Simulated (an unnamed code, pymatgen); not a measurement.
# An unknown phase: cell and symmetry from its lines

Radiation: X-rays of λ = 0.5 Å. One phase. It contains Br and Zn.

Simulated with pymatgen: kinematic powder X-ray diffraction, neutral independent atoms without anomalous dispersion, Lorentz-polarisation factor of an unpolarised beam without monochromator; no thermal factor. Listed are lines of intensity 1 or more between 2° and 35°.

```csv
2θ (°),d (Å),I
11.575,2.4792,100.0
16.398,1.7531,18.9
20.118,1.4314,40.4
23.270,1.2396,12.6
26.062,1.1087,17.0
28.601,1.0121,4.0
30.947,0.9371,18.0
33.143,0.8765,1.7
```

Find the lattice, the cell and the symmetry.

Take 1/d² = (2 sin θ/λ)² for each line. The values are whole multiples N of one number, 0.020337 Å⁻², so the metric is cubic with N = h² + k² + l².

```
2θ (°)  1/d² (Å⁻²)   N  hkl  a = d√N (Å)
11.575     0.16270   8  220       7.0122
16.398     0.32541  16  400       7.0120
20.118     0.48811  24  422       7.0121
23.270     0.65077  32  440       7.0123
26.062     0.81345  40  620       7.0124
28.601     0.97620  48  444       7.0121
30.947     1.13885  56  642       7.0123
33.143     1.30153  64  800       7.0123
```

Cell: a = 7.0123 Å; volume 344.8 Å³.

A caution: the listed lines alone also index on a primitive cell 4 times smaller. The lines that need the cell above are too weak to be listed or lie outside the range, so it follows only from the chemistry or from better data.

In the true cell: All indices obey h, k, l all odd or all even, so the lattice is face-centred (F). The space group sets no further condition on zones or rows. Absences alone leave F23, Fm-3, F432, F-43m and Fm-3m; intensities must choose among them. The listed lines don't settle it: they also obey conditions that the true group lacks (for one, 0kl: k+l=4n; hhl: l=2n), since the lines that break them are weak, overlapped or out of range. Groups such as Fd-3c, F-43c, Fm-3c, Fd-3, Fd-3m, F4_132, Ia-3d and I-43d, each with conditions of its own, can't be excluded from this list.

The lines alone don't give the cell's content. In the model, 4 formula units of Zn3Br fill the cell, 21.6 Å³ a site, density 5.32 g/cm³.

Structure used (Zn₃Br, Fm-3m (no. 225)):

| site | atom | x | y | z |
| --- | --- | --- | --- | --- |
| 4a | Br | 0 | 0 | 0 |
| 4b | Zn | 1/2 | 0 | 0 |
| 8c | Zn | 1/4 | 1/4 | 3/4 |

A made-up structure: cell and coordinates come from a r2SCAN relaxation of a made-up starting structure.

Measured cost of the runs behind these results (Zn3Br), all on 4 threads of AMD EPYC 7B13 (Zen 3), shared host:

| program | run | level | atoms | k-mesh | cutoff | wall time |
| --- | --- | --- | --- | --- | --- | --- |
| pymatgen | X-ray powder pattern | – | – | – | – | 1.7 s |
| unnamed code | cell relaxation | r2SCAN | 4 | 7×7×7 | 500 eV | 4.5 s |

[Logs are printed without paths, hosts, clocks, repeated set-up lines and the standing remarks that a program may print on its own settings, such as how far it seeks lower states.]

[A formula made up here can match a known compound.]
